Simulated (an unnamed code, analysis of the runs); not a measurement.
# linear Cu chain: one bond drawn out, part 2 of 3

Aim: how does the conductance of a linear Cu chain fall as one bond is opened?

unnamed code; DFT PBEsol, plane waves, PAW; relaxation of a chain's period (the session's first sound run).

So far, conductance of the junction (G₀): step 4 (transmission between the leads, stretch of the bond -0.2 Å …) 1.12; step 5 (stretch of the bond 0.3 Å) 1.09; step 6 (stretch of the bond 0.7 Å) 0.932; step 7 (stretch of the bond 1.2 Å) 0.631.

## Step 8: Transmission between the leads, stretch of the bond 1.8 Å, k-mesh 1×1×5

The bond is now opened by 1.8 Å, the other bonds kept.

The cell differs from the one that the last finished run ended in (c 28.264 → 28.864 Å).

Contents of input.yaml:

```yaml
crystal:
  lattice:
    - [7.5, 0.0, 0.0]
    - [0.0, 7.5, 0.0]
    - [0.0, 0.0, 28.8635067948]
  atoms:
    - { symbol: Cu, position: [0.5, 0.5, 0.0] }
    - { symbol: Cu, position: [0.5, 0.5, 0.07813646] }
    - { symbol: Cu, position: [0.5, 0.5, 0.156272919] }
    - { symbol: Cu, position: [0.5, 0.5, 0.234409379] }
    - { symbol: Cu, position: [0.5, 0.5, 0.312545838] }
    - { symbol: Cu, position: [0.5, 0.5, 0.390682298] }
    - { symbol: Cu, position: [0.5, 0.5, 0.531181242] }
    - { symbol: Cu, position: [0.5, 0.5, 0.609317702] }
    - { symbol: Cu, position: [0.5, 0.5, 0.687454162] }
    - { symbol: Cu, position: [0.5, 0.5, 0.765590621] }
    - { symbol: Cu, position: [0.5, 0.5, 0.843727081] }
    - { symbol: Cu, position: [0.5, 0.5, 0.92186354] }
kpoints:
  mp_grid: { grid: [1, 1, 5] }
scf:
  occupations: { method: fermi_dirac, width: 0.05 }
hamiltonian:
  xc: pbesol
output:
  transmission:
    e_range: [-2, 2]
    de: 0.035
    kmesh: [1, 1]
    reduced_basis: true
    leads: [[11, 0]]
  dos: { projected: true, e_range: [-4, 3] }
  write_potential: true
  write_density: true
  volumetric_format: npy
  elf: true
```

Launch:

```
> dft run input.yaml --threads 4 --pin off --max-ram 8192MiB --backend cpu --events-out ev --progress --plain --runs-dir out
```

Elapsed: 60 s, on 4 threads of Arm Neoverse V1, shared host; peak memory 3.1 GiB; 3.7 min of CPU time.

The transmission, one spin by energy, zero at the Fermi level:

energy (eV), transmission, one spin and a bar:
```
    -2.00      0.027 
    -1.90      0.032 
    -1.79      0.036 #
    -1.69      0.041 #
    -1.58      0.045 #
    -1.48      0.050 #
    -1.37      0.054 #
    -1.23      0.059 ##
    -1.12      0.068 ##
    -1.02      0.075 ###
    -0.92      0.089 ####
    -0.81      0.122 #####
    -0.70      0.173 ########
    -0.60      0.218 ###########
    -0.49      0.250 #############
    -0.39      0.285 ###############
    -0.28      0.329 #################
    -0.18      0.408 ######################
    -0.14      0.493 ##########################
    -0.07      0.277 ##############
    -0.01      0.282 ##############
     0.07      0.287 ###############
     0.17      0.293 ###############
     0.28      0.299 ###############
     0.38      0.305 ################
     0.48      0.312 ################
     0.59      0.320 #################
     0.69      0.330 #################
     0.80      0.341 ##################
     0.91      0.353 ###################
     1.01      0.367 ###################
     1.11      0.383 ####################
     1.22      0.399 #####################
     1.36      0.423 ######################
     1.47      0.442 ########################
     1.57      0.463 #########################
     1.68      0.484 ##########################
     1.78      0.507 ###########################
     1.89      0.531 #############################
     1.99      0.556 ##############################
```

The conductance is 0.286 G₀, with 1 channel a spin open in the lead. The conductance is 0.45 times that of the last run that gave one. The lead's Hamiltonian steps by 3.2 meV, which the program lets pass, though it counts in the error estimate.

## Step 9: Landauer integrals

This step: Landauer integrals over the computed T(E), interpolated linearly between its energies (analysis of the runs above).

Conductance and thermopower are moments of T(E) over the thermal window; sliding the window along E stands for a gate that leaves T(E) rigid.

Numbers from this step:

| Property | Result |
| --- | --- |
| conductance at 300 K, interpolated from T(E) | 0.2855 G₀ |
| thermopower at 300 K | 2.540 μV/K |
| Lorenz number over L0 | 1.065 |

T(E) held rigid; rough near sharp steps of T(E). Conductance at 300 K against shift of the leads' level:

shift of the leads' level (eV), conductance at 300 K (G₀) and a bar:
```
    -1.65      0.042 
    -1.55      0.047 
    -1.40      0.052 #
    -1.30      0.056 #
    -1.20      0.062 #
    -1.10      0.070 ##
    -0.95      0.084 ###
    -0.85      0.109 #####
    -0.75      0.151 #######
    -0.65      0.200 ###########
    -0.50      0.249 ##############
    -0.40      0.283 ################
    -0.30      0.324 ###################
    -0.15      0.402 #########################
    -0.05      0.297 #################
     0.05      0.286 #################
     0.15      0.292 #################
     0.30      0.300 ##################
     0.40      0.306 ##################
     0.50      0.313 ###################
     0.65      0.326 ###################
     0.75      0.336 ####################
     0.85      0.347 #####################
     0.95      0.359 ######################
     1.10      0.380 #######################
     1.20      0.396 ########################
     1.30      0.413 #########################
     1.40      0.430 ###########################
     1.55      0.459 #############################
     1.65      0.479 ##############################
```

T(E) held rigid; rough near sharp steps of T(E). Table of thermopower at 300 K by shift of the leads' level:

shift of the leads' level (eV), thermopower at 300 K (μV/K) and a bar from the least value:
```
    -1.65       -7.4 #############
    -1.55       -6.4 ##############
    -1.40       -5.3 ##############
    -1.30       -5.4 ##############
    -1.20       -9.0 ############
    -1.10       -7.3 #############
    -0.95      -14.9 #######
    -0.85      -22.6 #
    -0.75      -23.2 
    -0.65      -15.3 ######
    -0.50       -9.4 ###########
    -0.40       -9.5 ###########
    -0.30      -11.4 ##########
    -0.15        7.3 #########################
    -0.05       13.9 ##############################
     0.05       -0.8 ##################
     0.15       -1.4 ##################
     0.30       -1.4 ##################
     0.40       -1.5 ##################
     0.50       -1.7 #################
     0.65       -2.1 #################
     0.75       -2.3 #################
     0.85       -2.5 #################
     0.95       -2.7 #################
     1.10       -2.9 ################
     1.20       -3.0 ################
     1.30       -3.1 ################
     1.40       -3.1 ################
     1.55       -3.2 ################
     1.65       -3.2 ################
```

The two levels move by half the bias each and T(E) is held rigid. Current from the zero-bias T(E) against bias:

| bias (V) | current from the zero-bias T(E) (μA) |
| --- | --- |
| 0.000 | 0 |
| 0.100 | 2.23 |
| 0.200 | 4.57 |
| 0.300 | 7.17 |
| 0.400 | 9.86 |
| 0.500 | 12.4 |
| 0.600 | 14.9 |
| 0.700 | 17.3 |
| 0.800 | 19.6 |
| 0.900 | 21.9 |
| 1.000 | 24.1 |
| 1.100 | 26.2 |
| 1.200 | 28.3 |
| 1.300 | 30.4 |
| 1.400 | 32.4 |
| 1.500 | 34.3 |
| 1.600 | 36.2 |
| 1.700 | 38.0 |
| 1.800 | 39.7 |
| 1.900 | 41.4 |
| 2.000 | 43.1 |

By hand, Mott's formula: S = −(π²k²T/3e) d ln T/dE, and π²k²T/3e = 7.33 μV/K × eV at 300 K. The computed T is 0.277 at -0.075 eV and 0.287 at +0.065 eV, so d ln T/dE ≈ 0.268 per eV and S ≈ -1.97 μV/K, against 2.54 from the integrals. The signs differ: ln T is not straight over the thermal window, so the sign is not firm.

The thermopower is 2.54 μV/K. The Lorenz ratio is 1.07, where the Wiedemann-Franz law gives 1. Moving the level by up to 0.1 eV either way gives -1.4 to 24 μV/K.

## Step 10: Transmission between the leads, stretch of the bond 2.5 Å, k-mesh 1×1×5

This step: DFT PBEsol, plane waves, PAW; transmission of a junction in a chain (unnamed code).

The bond is now opened by 2.5 Å, the other bonds kept.

The cell differs from the one that the last finished run ended in (c 28.864 → 29.564 Å).

Contents of input.yaml:

```yaml
crystal:
  lattice:
    - [7.5, 0.0, 0.0]
    - [0.0, 7.5, 0.0]
    - [0.0, 0.0, 29.5635067948]
  atoms:
    - { symbol: Cu, position: [0.5, 0.5, 0.0] }
    - { symbol: Cu, position: [0.5, 0.5, 0.076286357] }
    - { symbol: Cu, position: [0.5, 0.5, 0.152572714] }
    - { symbol: Cu, position: [0.5, 0.5, 0.228859071] }
    - { symbol: Cu, position: [0.5, 0.5, 0.305145428] }
    - { symbol: Cu, position: [0.5, 0.5, 0.381431785] }
    - { symbol: Cu, position: [0.5, 0.5, 0.542281858] }
    - { symbol: Cu, position: [0.5, 0.5, 0.618568215] }
    - { symbol: Cu, position: [0.5, 0.5, 0.694854572] }
    - { symbol: Cu, position: [0.5, 0.5, 0.771140929] }
    - { symbol: Cu, position: [0.5, 0.5, 0.847427286] }
    - { symbol: Cu, position: [0.5, 0.5, 0.923713643] }
kpoints:
  mp_grid: { grid: [1, 1, 5] }
scf:
  occupations: { method: fermi_dirac, width: 0.05 }
hamiltonian:
  xc: pbesol
output:
  transmission:
    e_range: [-2, 2]
    de: 0.035
    kmesh: [1, 1]
    reduced_basis: true
    leads: [[11, 0]]
  dos: { projected: true, e_range: [-4, 3] }
  write_potential: true
  write_density: true
  volumetric_format: npy
```

Wall time 53 s (4 threads); peak memory 3.1 GiB.

The transmission, one spin by energy, zero at the Fermi level:

energy (eV), transmission, one spin and a bar:
```
   -2.000      0.004 
   -1.895      0.005 
   -1.790      0.006 
   -1.685      0.007 
   -1.615      0.007 
   -1.510      0.008 
   -1.405      0.008 #
   -1.300      0.009 #
   -1.195      0.010 #
   -1.090      0.012 #
   -0.985      0.013 #
   -0.915      0.016 ##
   -0.810      0.024 ###
   -0.705      0.038 #####
   -0.600      0.050 ######
   -0.495      0.059 #######
   -0.390      0.068 #########
   -0.285      0.080 ##########
   -0.215      0.090 ############
   -0.145      0.125 ################
   -0.110      0.084 ###########
   -0.005      0.077 ##########
    0.100      0.080 ##########
    0.205      0.082 ###########
    0.310      0.085 ###########
    0.415      0.088 ###########
    0.485      0.091 ############
    0.590      0.095 ############
    0.695      0.100 #############
    0.800      0.105 ##############
    0.905      0.112 ##############
    1.010      0.119 ###############
    1.115      0.128 #################
    1.185      0.134 #################
    1.290      0.144 ###################
    1.395      0.156 ####################
    1.500      0.169 ######################
    1.605      0.183 ########################
    1.710      0.198 ##########################
    1.815      0.215 ############################
    1.885      0.228 ##############################
```

The conductance is 0.0780 G₀, with 1 channel a spin open in the lead. The conductance is 0.27 times that of the last run that gave one. The lead's Hamiltonian steps by 4.2 meV, which the program lets pass, though it counts in the error estimate.

## Step 11: Transmission, stretch of the bond 3.3 Å, k-mesh 1×1×4

The bond is now opened by 3.3 Å, the other bonds kept.

The cell differs from the one that the last finished run ended in (c 29.564 → 30.364 Å).

input.yaml, the sections that differ from step 10:

```yaml
crystal:
  lattice:
    - [7.5, 0.0, 0.0]
    - [0.0, 7.5, 0.0]
    - [0.0, 0.0, 30.3635067948]
  atoms:
    - { symbol: Cu, position: [0.5, 0.5, 0.0] }
    - { symbol: Cu, position: [0.5, 0.5, 0.074276408] }
    - { symbol: Cu, position: [0.5, 0.5, 0.148552817] }
    - { symbol: Cu, position: [0.5, 0.5, 0.222829225] }
    - { symbol: Cu, position: [0.5, 0.5, 0.297105634] }
    - { symbol: Cu, position: [0.5, 0.5, 0.371382042] }
    - { symbol: Cu, position: [0.5, 0.5, 0.554341549] }
    - { symbol: Cu, position: [0.5, 0.5, 0.628617958] }
    - { symbol: Cu, position: [0.5, 0.5, 0.702894366] }
    - { symbol: Cu, position: [0.5, 0.5, 0.777170775] }
    - { symbol: Cu, position: [0.5, 0.5, 0.851447183] }
    - { symbol: Cu, position: [0.5, 0.5, 0.925723592] }
kpoints:
  mp_grid: { grid: [1, 1, 4] }
# scf, hamiltonian, output: as in step 10
```

It took 56 s on 4 threads; peak memory 3.2 GiB.

Transmission, one spin against energy, zero at the Fermi level:

energy (eV), transmission, one spin and a bar:
```
   -2.000     0.0005 
   -1.895     0.0005 
   -1.790     0.0006 
   -1.685     0.0007 
   -1.615     0.0008 
   -1.510     0.0009 
   -1.405     0.0010 
   -1.300     0.0011 
   -1.195     0.0012 
   -1.090     0.0014 
   -0.985     0.0017 #
   -0.915     0.0022 #
   -0.810     0.0037 #
   -0.705     0.0060 ##
   -0.600     0.0082 ###
   -0.495     0.0098 ####
   -0.390     0.0115 #####
   -0.285     0.0134 ######
   -0.215     0.0152 #######
   -0.145     0.0204 #########
   -0.110     0.0146 ######
   -0.005     0.0144 ######
    0.100     0.0151 ######
    0.205     0.0158 #######
    0.310     0.0166 #######
    0.415     0.0176 ########
    0.485     0.0183 ########
    0.590     0.0195 ########
    0.695     0.0210 #########
    0.800     0.0228 ##########
    0.905     0.0248 ###########
    1.010     0.0272 ############
    1.115     0.0300 #############
    1.185     0.0320 ##############
    1.290     0.0355 ################
    1.395     0.0396 #################
    1.500     0.0442 ###################
    1.605     0.0495 ######################
    1.710     0.0557 ########################
    1.815     0.0628 ############################
    1.885     0.0682 ##############################
```

The conductance is 0.0145 G₀, with 1 channel a spin open in the lead. The conductance is 0.19 times that of the last run that gave one. The lead's Hamiltonian steps by 4.6 meV, which the program lets pass, though it counts in the error estimate.

## Step 12: Transmission, stretch of the bond 4.2 Å, k-mesh 1×1×4

The bond is now opened by 4.2 Å, the other bonds kept.

The cell differs from the one that the last finished run ended in (c 30.364 → 31.264 Å).

input.yaml, the sections that differ from step 11:

```yaml
crystal:
  lattice:
    - [7.5, 0.0, 0.0]
    - [0.0, 7.5, 0.0]
    - [0.0, 0.0, 31.2635067948]
  atoms:
    - { symbol: Cu, position: [0.5, 0.5, 0.0] }
    - { symbol: Cu, position: [0.5, 0.5, 0.072138172] }
    - { symbol: Cu, position: [0.5, 0.5, 0.144276344] }
    - { symbol: Cu, position: [0.5, 0.5, 0.216414516] }
    - { symbol: Cu, position: [0.5, 0.5, 0.288552688] }
    - { symbol: Cu, position: [0.5, 0.5, 0.36069086] }
    - { symbol: Cu, position: [0.5, 0.5, 0.567170968] }
    - { symbol: Cu, position: [0.5, 0.5, 0.63930914] }
    - { symbol: Cu, position: [0.5, 0.5, 0.711447312] }
    - { symbol: Cu, position: [0.5, 0.5, 0.783585484] }
    - { symbol: Cu, position: [0.5, 0.5, 0.855723656] }
    - { symbol: Cu, position: [0.5, 0.5, 0.927861828] }
# kpoints, scf, hamiltonian, output: as in step 11
```

Wall time 54 s (4 threads); peak memory 3.3 GiB.

The conductance is 0.00207 G₀, with 1 channel a spin open in the lead. The conductance is 0.14 times that of the last run that gave one. The lead's Hamiltonian steps by 4.7 meV, which the program lets pass, though it counts in the error estimate.

## Step 13: Comparing the runs

Times are for 4 threads of Arm Neoverse V1, shared host. The runs compared:

| no. | stretch of the bond (Å) | conductance at 300 K (G₀) | time | memory (GiB) |
| --- | --- | --- | --- | --- |
| 1 | -0.2 | 1.125 | 46 s | 2.9 |
| 2 | 0.3 | 1.090 | 51 s | 2.9 |
| 3 | 0.7 | 0.9325 | 53 s | 3.0 |
| 4 | 1.2 | 0.6305 | 52 s | 3.0 |
| 5 | 1.8 | 0.2856 | 60 s | 3.1 |
| 6 | 2.5 | 0.07799 | 53 s | 3.1 |
| 7 | 3.3 | 0.01447 | 56 s | 3.2 |
| 8 | 4.2 | 0.002071 | 54 s | 3.3 |

The runs together. Table of transmission by energy, zero at the Fermi level:

| energy (eV) | -0.2 | 0.3 | 1.2 | 1.8 | 3.3 | 4.2 |
| --- | --- | --- | --- | --- | --- | --- |
| -2.000 | 0.929 | 0.844 | 0.127 | 0.0273 | 4.5e-4 | 3.8e-5 |
| -1.790 | 1.67 | 0.946 | 0.159 | 0.0363 | 6.4e-4 | 5.6e-5 |
| -1.615 | 2.27 | 1.24 | 0.186 | 0.0439 | 8.2e-4 | 7.3e-5 |
| -1.405 | 2.52 | 1.67 | 0.219 | 0.0523 | 0.00100 | 9.3e-5 |
| -1.370 | 2.52 | 1.74 | 0.225 | 0.0536 | 0.00103 | 9.6e-5 |
| -1.195 | 2.73 | 2.04 | 0.263 | 0.0607 | 0.00116 | 1.1e-4 |
| -0.985 | 3.45 | 2.56 | 0.339 | 0.0780 | 0.00172 | 1.8e-4 |
| -0.810 | 5.49 | 3.12 | 0.454 | 0.122 | 0.00366 | 4.4e-4 |
| -0.670 | 5.70 | 4.06 | 0.614 | 0.194 | 0.00686 | 8.5e-4 |
| -0.600 | 5.07 | 4.31 | 0.672 | 0.218 | 0.00815 | 0.00103 |
| -0.530 | 3.92 | 4.90 | 0.689 | 0.239 | 0.00927 | 0.00119 |
| -0.390 | 3.83 | 3.42 | 0.787 | 0.285 | 0.0115 | 0.00150 |
| -0.215 | 3.89 | 3.66 | 1.02 | 0.372 | 0.0152 | 0.00200 |
| -0.145 | 3.91 | 3.79 | 1.29 | 0.493 | 0.0204 | 0.00260 |
| -0.005 | 0.994 | 0.979 | 0.613 | 0.282 | 0.0144 | 0.00206 |
| 0.205 | 0.996 | 0.984 | 0.634 | 0.295 | 0.0158 | 0.00236 |
| 0.415 | 0.997 | 0.986 | 0.648 | 0.307 | 0.0176 | 0.00274 |
| 0.590 | 0.998 | 0.988 | 0.660 | 0.320 | 0.0195 | 0.00318 |
| 0.800 | 0.998 | 0.989 | 0.679 | 0.341 | 0.0228 | 0.00390 |
| 1.010 | 0.999 | 0.991 | 0.701 | 0.367 | 0.0272 | 0.00492 |
| 1.185 | 0.999 | 0.992 | 0.722 | 0.393 | 0.0320 | 0.00609 |
| 1.395 | 0.999 | 0.993 | 0.749 | 0.429 | 0.0396 | 0.00800 |
| 1.605 | 1.000 | 0.994 | 0.777 | 0.470 | 0.0495 | 0.0107 |
| 1.815 | 1.000 | 0.996 | 0.806 | 0.515 | 0.0628 | 0.0146 |

## Step 14: Fit

This step: exponential fit of the tunnelling conductance (analysis of the runs above).

A straight line through the logarithm tests for exponential decay.

Conductance of the junction against stretch of one bond:

| stretch of one bond (Å) | conductance of the junction (G₀) |
| --- | --- |
| 1.800 | 0.286 |
| 2.500 | 0.0780 |
| 3.300 | 0.0145 |
| 4.200 | 0.00207 |

Least-squares line through the logarithm of the conductance of the junction (ln values against stretch of one bond). The fit:

| slope | intercept | r.m.s. residual | points |
| --- | --- | --- | --- |
| -2.062 | 2.527 | 0.06019 | 4 |

By hand, from the two widest gaps: β = ln(0.0145 / 0.00207) / 0.9 Å = 2.16 per Å. With G ∝ exp(−2κd), κ = 1.080 Å⁻¹, and a flat barrier of ħ²κ²/2m = 3.81 eV·Å² × κ² = 4.44 eV would give it.

(Continued in part 3 of 3.)

[Logs are printed without paths, hosts, clocks, repeated set-up lines and the standing remarks that a program may print on its own settings, such as how far it seeks lower states.]

[Hosts, paths, dates, database ids (printed as entryN), source tags and the programs' standing remarks are cut or masked in the printed files.]
